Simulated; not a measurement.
# From PBEsol to G0W0: Te2Pt (1T monolayer)

Aim: the quasiparticle gap of Te2Pt (1T monolayer), starting from PBEsol.

Main program and level: unnamed code; PBEsol, then G0W0 on it, plane waves, PAW.

### Step 1. The starting structure

The cell holds 3 atoms: 1 Pt and 2 Te. Its edges and angles: a = 4.020 Å, b = 4.020 Å, c = 32.800 Å, α = 90.0°, β = 90.0°, γ = 120.0°. Vacuum lies along c.

The start is a generated structure, not a measured one. At the settings of the band run the largest force is still 0.05 eV/Å. Spin-orbit coupling is left out unless a step names it. The Coulomb interaction is cut off across the vacuum.

The logs state that the PAW files were generated under PBE.

### Step 2. Relaxation

The structure is relaxed first.

This step: DFT, PBEsol-D3(BJ), plane waves, PAW; PAW set soft_1.

Input file input.yaml:

```yaml
crystal:
  lattice:
    - [4.02, 0.0, 0.0]
    - [-2.01, 3.4814221232, 0.0]
    - [0.0, 0.0, 32.8]
  atoms:
    - { symbol: Pt, position: [0.0, 0.0, 0.5] }
    - { symbol: Te, position: [0.3333333333, 0.6666666667, 0.5423780488] }
    - { symbol: Te, position: [0.6666666667, 0.3333333333, 0.4576219512] }
  periodic: [true, true, false]
kpoints:
  mp_grid: { grid: [6, 6, 1] }
hamiltonian:
  xc: pbesol
  dispersion: d3bj
  pseudopotentials: { kind: paw, paw: { folder: soft_1 }, xc_functional: pbe }
scf:
  occupations: { method: fermi_dirac, width: 0.02 }
relax:
  f_tol: 0.01
  max_steps: 100
  cell: {}
```

Launch:

```sh
$ dft run input.yaml --threads 4 --pin off --max-ram 17510MiB --backend cpu --events-out ev --progress --plain --runs-dir out
```

Numbers of over 12 decimals in the logs are rounded to 6 here.

Output:

```text
Engine: dft, aarch64-unknown-linux-gnu
Pseudopotentials: kind: paw
Pseudopotential: Pt, paw, valence charge 18, recommended cutoff 420 eV (normal), soft_1/Pt.paw
Pseudopotential: Te, paw, valence charge 16, recommended cutoff 420 eV (normal), soft_1/Te.paw
Functional definition: PBEsol
  exchange = pbesol_x
  correlation = pbesol_c
Crystal: 3 atoms, lattice volume = 459.046 Å³
Basis set: ecut = 420 eV, 9001 PW (Γ), exchange–correlation on 54×54×450 points (8 copies of the dense FFT grid, shifted against one another)
Bands: 30, of which v1, the nominal top of the filled ones, is band 25 counted from 1 (24 counted from 0)
Symmetry: 12 space group operations
Space group: P-3m1 (ITA 164), of the structure as read, at distance tolerance 7.7e-5 Å
k-points: 7 of 36
Non-local potential: Pt, projectors of the file, l = 0: 3, l = 1: 2, l = 2: 2, l = 3: 1
Non-local potential: Te, projectors of the file, l = 0: 2, l = 1: 2, l = 2: 2, l = 3: 1
PAW form: soft (Blöchl's): semilocal exchange-correlation on the pseudo side does not see the compensation charge
PAW frozen core: Pt, regenerated for the run's functional, and the local potential with it (the file was generated under x = pbe(κ = 0.804, μ = 0.219515), c = pbe(β = 0.066725))
PAW frozen core: Te, regenerated for the run's functional, and the local potential with it (the file was generated under x = pbe(κ = 0.804, μ = 0.219515), c = pbe(β = 0.066725))
PAW one-centre angular grid: Pt, 590 points (default); XC on 64 Gauss nodes
PAW one-centre angular grid: Te, 590 points (default); XC on 64 Gauss nodes
Initial density: superposition of atomic densities (neutral atoms: chi_scale 0, normalization atom)
Initial wavefunctions: pseudopotential atomic-orbital guess
Functional: x = pbesol(κ = 0.804, μ = 0.123457), c = pbesol(β = 0.046)
SCF iter   1: F=—  HF=-26190.886834 eV  |F-HF|=—  |Δ(HF+E_count)|=         —  Δρ=2.44e-2  dr2=2.60e0  ethr=3.10e-3  ⟨swp⟩=18.7  Hψ=1600  notcnv=0
preconditioner: auto → Resta (q_TF=auto, 1.885 Å⁻¹)  ε∞=2.0  [insulator: Δε(μ)=1.341 eV  Ē_g=8.275 eV  σ=0.020 eV  W_gap=1.00  n_scr=48 (ndim 8)  ℏωp=8.1 eV  f_vac=0.787  D(μ)=0.00/eV (n_scr^D=0)  ε∞_Penn≈2.0  vacuum switching on, ρ_ref=5.0e-3 e/Å³]
SCF iter   2: F=—  HF=-26190.726852 eV  |F-HF|=—  |Δ(HF+E_count)|=   1.60e-1  Δρ=1.42e-2  dr2=2.10e0  ethr=3.10e-3  ⟨swp⟩=4.0  Hψ=569  notcnv=0  defer=7
SCF iter   3: F=—  HF=-26190.360101 eV  |F-HF|=—  |Δ(HF+E_count)|=   3.67e-1  Δρ=6.62e-3  dr2=1.08e-1  ethr=3.10e-3  ⟨swp⟩=3.1  Hψ=385  notcnv=0  defer=2
SCF iter   4: F=—  HF=-26190.332201 eV  |F-HF|=—  |Δ(HF+E_count)|=   2.79e-2  Δρ=1.02e-3  dr2=2.29e-3  ethr=2.16e-4  ⟨swp⟩=3.4  Hψ=435  notcnv=0  defer=3
SCF iter   5: F=—  HF=-26190.332403 eV  |F-HF|=—  |Δ(HF+E_count)|=   2.03e-4  Δρ=2.46e-4  dr2=2.26e-4  ethr=4.58e-6  ⟨swp⟩=3.1  Hψ=511  notcnv=0  defer=3
SCF iter   6: F=—  HF=-26190.332443 eV  |F-HF|=—  |Δ(HF+E_count)|=   3.95e-5  Δρ=6.69e-5  dr2=2.71e-5  ethr=4.52e-7  ⟨swp⟩=4.0  Hψ=514  notcnv=0  defer=3
SCF iter   7: F=—  HF=-26190.332427 eV  |F-HF|=—  |Δ(HF+E_count)|=   1.60e-5  Δρ=1.11e-5  dr2=1.03e-6  ethr=5.42e-8  ⟨swp⟩=3.4  Hψ=456  notcnv=0  defer=3
SCF iter   8: F=-26190.332428 eV  HF=-26190.332428 eV  |F-HF|=5.41e-9  |Δ(HF+E_count)|=   1.04e-6  Δρ=2.79e-6  dr2=5.38e-8  ethr=2.00e-10  ⟨swp⟩=8.1  Hψ=1050  notcnv=0
SCF 1 converged in 8 iterations: F = -26190.332428 eV  dr2 = 5.38e-8
  greatest PAW one-centre occupation: 1.000 electrons in one spin orbital (limit 2), on the Pt atom at site 0 (counted from 0), in its partial waves of l = 0
relax step   1: F+E_penalty+E_count = -26190.33242777 eV  Δ(F+E_penalty+E_count) = +0.000e0 eV  max|allowed force component| = 4.926e-1 eV/Å  Δτ_max = 0.0000 Å  P = -3.050 N/m  Ω = 459.046 Å³  fix = [c, alpha, beta]  reactions: c -0.000 N/m  (8 SCF iters, dr2 threshold 1.00e-7 eV, accepted)
[...]
relax step   2: F+E_penalty+E_count = -26190.15008616 eV  Δ(F+E_penalty+E_count) = +1.823e-1 eV  max|allowed force component| = 1.808e0 eV/Å  Δτ_max = 0.1436 Å  P = +4.755 N/m  Ω = 441.717 Å³  energy of the carried Pulay correction = +8.313e-4 eV  fix = [c, alpha, beta]  (7 SCF iters, dr2 threshold 3.00e-7 eV, rejected (line search))
[...]
relax step   3: F+E_penalty+E_count = -26190.39110753 eV  Δ(F+E_penalty+E_count) = -5.868e-2 eV  max|allowed force component| = 7.489e-2 eV/Å  Δτ_max = 0.0017 Å  P = -0.630 N/m  Ω = 443.162 Å³  energy of the carried Pulay correction = +7.608e-4 eV  fix = [c, alpha, beta]  reactions: c -0.000 N/m  (10 SCF iters, accepted)
[...]
relax step   4: F+E_penalty+E_count = -26190.39368909 eV  Δ(F+E_penalty+E_count) = -2.582e-3 eV  max|allowed force component| = 1.264e-2 eV/Å  Δτ_max = 0.0042 Å  P = +0.065 N/m  Ω = 438.362 Å³  energy of the carried Pulay correction = +9.960e-4 eV  fix = [c, alpha, beta]  reactions: c +0.000 N/m  (5 SCF iters, dr2 threshold 3.00e-7 eV, accepted)
[...]
relax step   5: F+E_penalty+E_count = -26190.39369640 eV  Δ(F+E_penalty+E_count) = -7.311e-6 eV  max|allowed force component| = 3.398e-4 eV/Å  Δτ_max = 0.0003 Å  P = -0.002 N/m  Ω = 438.684 Å³  energy of the carried Pulay correction = +9.801e-4 eV  fix = [c, alpha, beta]  reactions: c -0.000 N/m  (4 SCF iters, dr2 threshold 9.99e-9 eV, accepted)
[...]
relax step   6: F+E_penalty+E_count = -26190.39266563 eV  Δ(F+E_penalty+E_count) = +1.031e-3 eV  max|allowed force component| = 3.713e-5 eV/Å  Δτ_max = 0.0000 Å  P = +0.001 N/m  Ω = 438.684 Å³  fix = [c, alpha, beta]  reactions: c +0.000 N/m  stress off target by 6.10e-4 N/m on what of the cell is left free  SCF on the basis re-selected at this cell (its energy is not comparable with the rows above)  (7 SCF iters)
basis re-selected at this cell: Δ(F+E_penalty+E_count) = +1.031e-3 eV, ΔP = +0.002 N/m vs the last step (what re-selecting the basis moved, of the pressure what is left beyond the Pulay correction that the steps carried, after the strain that the cell walked since its last selection, with what the two solves' SCF thresholds leave and, on support functions, any second-order correction that the steps lacked; it is no m [...]
SCF converged after 7 iterations
Free energy (F): -26190.392666 eV
Harris-Foulkes:  -26190.392666 eV  (|F-HF|=3.64e-11)
Internal energy: -26190.392666 eV  (E = F + TS)
E sigma→0 (E₀):  -26190.392666 eV
Fermi energy:    -4.247525 eV
--- Per-component energies (eV) ---
  E_band       = -1599.696941
  E_kinetic    = 943.787258
  E_local      = -120035.465721  (includes V_loc(G=0)·N_el)
  E_nonlocal   = 343.057471
  E_hartree    = 59369.032471
  E_xc         = -474.812786
  E_vxc        = -475.674675  (∫ρ·V_xc dr)
  E_paw        = -18533.506470  (= ΣΔE_a)
  E_vpaw       = -1113.467372  (= ΣTr[D̂ρ^β])
  E_aug_tail   = 0.001268  (compensation charges beyond the density's cutoff)
  E_ewald      = 52197.356515
  E_disp       = -0.879324  (pairwise vdW)
  E_core_change = 1.036654  (= ΣΔE_core)
  E_smearing   = -0.000000  (= −TS)
  E_closure    = -0.000000  (closes the sum)
  Σ components = -26190.392666   (vs F -26190.392666, Δ=0.00e0)
--- Forces (eV/Å), atoms counted from 1 ---
  atom   1  Pt    -0.00000000     0.00000000     0.00000000
  atom   2  Te    -0.00000000    -0.00000000    -0.00003713
  atom   3  Te     0.00000000     0.00000000     0.00003713
  max |Σ_I F_I| component: 1.16e-18 eV/Å
--- 2D stress c σ (N/m, compression-positive) ---
        0.000610      -0.000000       0.000000
       -0.000000       0.000610       0.000000
        0.000000       0.000000       0.000000
  P = ½ c Tr σ = 0.0006 N/m
--- Relaxed structure (5 steps of the walk, 4 accepted, 1 SCFs on fresh bases) ---
  F+E_penalty+E_count = -26190.39266563 eV   max|allowed force component| = 3.713e-5 eV/Å   (the final SCF, on the basis selected at the relaxed cell)
  cell:  # Å, volume = 438.6842 Å³
    - [3.929830, 0, 0]
    - [-1.964915, 3.403332, 0]
    - [0, 0, 32.8]
  atoms:
    - { symbol: Pt, position: [0, 0, 0.5] }
    - { symbol: Te, position: [0.333333, 0.666667, 0.542465] }
    - { symbol: Te, position: [0.666667, 0.333333, 0.457535] }
```

Wall time 9.7 s (4 threads of Arm Neoverse V1, shared host); peak memory 0.73 GiB; 35 s of CPU time.

Relaxation path:

| step | energy less that of the first step (eV) | largest force component (eV/Å) | volume (Å³) |
| --- | --- | --- | --- |
| 1 | 0.0000 | 0.4926 | 459.05 |
| 2 | 0.1823 | 1.8080 | 441.72 |
| 3 | -0.0587 | 0.0749 | 443.16 |
| 4 | -0.0613 | 0.0126 | 438.36 |
| 5 | -0.0613 | 0.0003 | 438.68 |
| 6* | -0.0602 | 0.0000 | 438.68 |

Relaxation steps marked * repeat the geometry before them on a plane-wave basis chosen anew for their cell, so energy and pressure can jump there. Relaxation step 2 was tried and not accepted.

Forces are held to the 12 operations that the run works with; a distortion that breaks them can't arise in this run.

| cell as run | before | after | change |
| --- | --- | --- | --- |
| a (Å) | 4.020 | 3.930 | -2.2 % |
| b (Å) | 4.020 | 3.930 | -2.2 % |

The relaxed structure:

```xyz
3
Lattice="3.9298 0.0000 0.0000 -1.9649 3.4033 0.0000 0.0000 0.0000 32.8000" Properties=species:S:1:pos:R:3
Pt    0.0000    0.0000   16.4000
Te    0.0000    2.2689   17.7929
Te    1.9649    1.1344   15.0071
```

### Step 3. The PBEsol band structure

Levels along a band path and on the mesh show where this functional puts the band edges.

This step: DFT, PBEsol, plane waves, PAW; PAW set soft_1.

The cell differs from the one that the last finished run ended in (c 32.800 → 28.800 Å).

Input file input.yaml:

```yaml
crystal:
  lattice:
    - [3.9298298494, 0.0, 0.0]
    - [-1.9649149247, 3.4033324822, 0.0]
    - [0.0, 0.0, 28.8]
  atoms:
    - { symbol: Pt, position: [0.0, 0.0, 0.5] }
    - { symbol: Te, position: [0.3333333333, 0.6666666667, 0.5483629656] }
    - { symbol: Te, position: [0.6666666667, 0.3333333333, 0.4516370344] }
  periodic: [true, true, false]
kpoints:
  mp_grid: { grid: [6, 6, 1] }
  band_path:
    path:
      - [0, 0, 0]
      - [0.5, 0, 0]
      - [0.3333333333333, 0.3333333333333, 0]
      - [0, 0, 0]
    npoints: 10
hamiltonian:
  xc: pbesol
  pseudopotentials: { kind: paw, paw: { folder: soft_1 }, xc_functional: pbe }
scf:
  occupations: { method: fermi_dirac, width: 0.02 }
  n_extra_bands: 5
output:
  eigenvalues: true
  forces: true
  stress: true
  write_density: true
  write_potential: true
  elf: true
  volumetric_format: npy
```

Output:

```text
[...]
Crystal: 3 atoms, lattice volume = 385.186 Å³
Basis set: ecut = 420 eV, 7609 PW (Γ), exchange–correlation on 54×54×400 points (8 copies of the dense FFT grid, shifted against one another)
Bands: 30, of which v1, the nominal top of the filled ones, is band 25 counted from 1 (24 counted from 0)
Symmetry: 12 space group operations
[...]
k-points: 7 of 36
[...]
SCF iter   1: F=—  HF=-26190.066351 eV  |F-HF|=—  |Δ(HF+E_count)|=         —  Δρ=2.66e-2  dr2=2.53e0  ethr=3.10e-3  ⟨swp⟩=17.3  Hψ=1564  notcnv=0
[...]
SCF iter   8: F=-26189.513334 eV  HF=-26189.513334 eV  |F-HF|=2.37e-8  |Δ(HF+E_count)|=   9.31e-7  Δρ=2.61e-6  dr2=2.03e-8  ethr=2.00e-10  ⟨swp⟩=25.0  Hψ=2264  notcnv=0
SCF 1 converged in 8 iterations: F = -26189.513334 eV  dr2 = 2.03e-8
[...]
NSCF: frozen V_eff on 31 k-points
WARN: The output density's exchange-correlation potential varies sharply where the density is thin. Do not read a vacuum level from v_tot or v_xc, or from such a field of the output density. On a cell that repeats whose density bears no net charge and no dipole along the vacuum's axis use v_es (v_loc + v_h of the components); under efield.dipole_correction with no amplitude use v_es + v_field, which holds any externa [...]
SCF converged after 8 iterations
Free energy (F): -26189.513334 eV
[...]
Internal energy: -26189.513334 eV  (E = F + TS)
E sigma→0 (E₀):  -26189.513334 eV
Fermi energy:    -4.247591 eV
[...]
--- Forces (eV/Å), atoms counted from 1 ---
  atom   1  Pt     0.00000000    -0.00000000     0.00000000
  atom   2  Te    -0.00000000     0.00000000     0.05303801
  atom   3  Te    -0.00000000     0.00000000    -0.05303801
  max |Σ_I F_I| component: 5.78e-19 eV/Å
--- 2D stress c σ (N/m, compression-positive) ---
        1.081074      -0.000000       0.000000
       -0.000000       1.081074       0.000000
        0.000000       0.000000       0.000000
  P = ½ c Tr σ = 1.0811 N/m
--- Band table (eV; the first three rows and the last of 7) ---
  k-point 0: bands = [... 21 lower, -6.8089, -5.5428, -4.6856, -4.6856, -2.2401, -2.2401, -0.8398 (-0.8408°), -0.7200, ... 1 higher]
  k-point 1: bands = [... 21 lower, -7.3015, -5.5247, -5.1351, -4.9987, -3.7463, -2.5884, -0.2405, -0.1250, ... 1 higher]
  k-point 2: bands = [... 21 lower, -7.7489, -6.8127, -6.0338, -5.8302, -3.5048, -2.6528, -1.3512, 0.5199, ... 1 higher]
  k-point 6: bands = [... 21 lower, -8.0420, -7.4836, -6.4959, -6.4959, -3.7171, -3.7171, -0.3516, 1.8436, ... 1 higher]
  ° read free of the cell's end (the report's vacuum.weakly_bound_levels)
```

It took 3.9 s on 4 threads; peak memory 0.68 GiB.

Numbers from this step:

| Property | Result |
| --- | --- |
| filled bands | 25 |
| gap | 0.6119 eV |
| valence top at | Γ |
| conduction bottom at | k = (0.233, 0.233, 0.000) |
| least direct gap | 1.164 eV |
| cell height | 28.80 Å |
| thickness between outer atoms | 2.786 Å |
| ionisation potential (top face) | 4.685 eV |
| electron affinity (top face) | 4.074 eV |

Over mesh and path the gap is 0.612 eV, from k = Γ to k = (0.233, 0.233, 0.000). The least direct gap found is 1.164 eV, at k = (0.200, 0.000, 0.000). On the 6×6×1 mesh alone the same run gives 0.913 eV, so that mesh misses an edge of PBEsol: 0.913 − 0.612 = +0.301 eV. The program's warnings for this run: xc potential rough in thin density.

Electronic bands along the path, in eV, zero at the top of the highest nominally filled band:

| point | band 22 | band 23 | band 24 | band 25 | band 26 | band 27 | band 28 | band 29 |
| --- | --- | --- | --- | --- | --- | --- | --- | --- |
| Γ | -2.12 | -0.86 | 0.00 | 0.00 | 2.45 | 2.45 | 3.85 | 3.97 |
| halfway | -2.94 | -1.39 | -0.77 | -0.64 | 0.75 | 2.01 | 3.88 | 4.88 |
| M | -3.12 | -2.79 | -2.18 | -1.87 | 1.66 | 2.10 | 3.12 | 4.84 |
| halfway | -3.21 | -3.06 | -1.78 | -1.75 | 1.10 | 1.49 | 3.96 | 5.92 |
| K | -3.36 | -2.80 | -1.81 | -1.81 | 0.97 | 0.97 | 4.33 | 6.53 |
| halfway | -3.07 | -1.50 | -1.49 | -0.45 | 0.91 | 1.33 | 4.81 | 5.03 |
| Γ | -2.12 | -0.86 | 0.00 | 0.00 | 2.45 | 2.45 | 3.85 | 3.97 |

ELF in the ca plane at fractional y = 0.000, with atoms of Pt within 0.2 Å of it. It is the smooth field of the valence electrons, not physical close to the nuclei.

Values, 6 rows by 16 columns, each cell a mean:
```
0.00 0.00 0.00 0.00 0.00 0.01 0.06 0.26 0.51 0.46 0.22 0.04 0.01 0.00 0.00 0.00
0.00 0.00 0.00 0.00 0.01 0.09 0.33 0.45 0.35 0.36 0.44 0.29 0.06 0.00 0.00 0.00
0.00 0.00 0.00 0.00 0.03 0.28 0.64 0.53 0.31 0.37 0.56 0.61 0.19 0.01 0.00 0.00
0.00 0.00 0.00 0.00 0.02 0.23 0.59 0.53 0.33 0.38 0.55 0.55 0.16 0.01 0.00 0.00
0.00 0.00 0.00 0.00 0.00 0.05 0.22 0.37 0.38 0.36 0.36 0.18 0.03 0.00 0.00 0.00
0.00 0.00 0.00 0.00 0.00 0.01 0.04 0.26 0.55 0.51 0.20 0.03 0.00 0.00 0.00 0.00
```
Columns run along c (16.0 Å, from fractional 0.20 to 0.75 of the cell), rows up along a (3.9 Å). Atoms in or near the plane, at fractional coordinates: Pt at (0.50, 0.00).

Electrostatic potential energy in the ca plane at fractional y = 0.000, with atoms of Pt within 0.2 Å of it. With pseudopotentials it is smooth inside the atoms' cores, unlike the true potential.

Ten even steps from '0' (-41 eV) to '9' (0 eV), each cell a mean:
```
99999999999999999999971000179999999999999999
99999999999999999999985101589999999999999999
99999999999999999999888767888999999999999999
99999999999999999988788898887899999999999999
99999999999999999987778999877789999999999999
99999999999999999987778999877889999999999999
99999999999999999998888888888899999999999999
99999999999999999999987424789999999999999999
99999999999999999999982000289999999999999999
99999999999999999999970000079999999999999999
```
Columns run along c (16.0 Å, from fractional 0.20 to 0.75 of the cell; values clipped at the 3rd and 97th percentile), rows up along a (3.9 Å). Atoms in or near the plane, at fractional coordinates: Pt at (0.50, 0.00).

[end of part 1 of 2]

[Paths, hosts, dates, memory and timing lines, banners, echoed tables and standing remarks are left out of the program output.]

[Logs are printed without paths, hosts, clocks, repeated set-up lines and the standing remarks that a program may print on its own settings, such as how far it seeks lower states.]

[Runs of the session that timed out or met a known fault of the program may be left out.]

[Cells called generated may have been cut or substituted from an entry of the Crystallography Open Database or the Materials Project.]

[Hosts, paths, dates, database ids (printed as entryN), source tags and the programs' standing remarks are cut or masked in the printed files.]
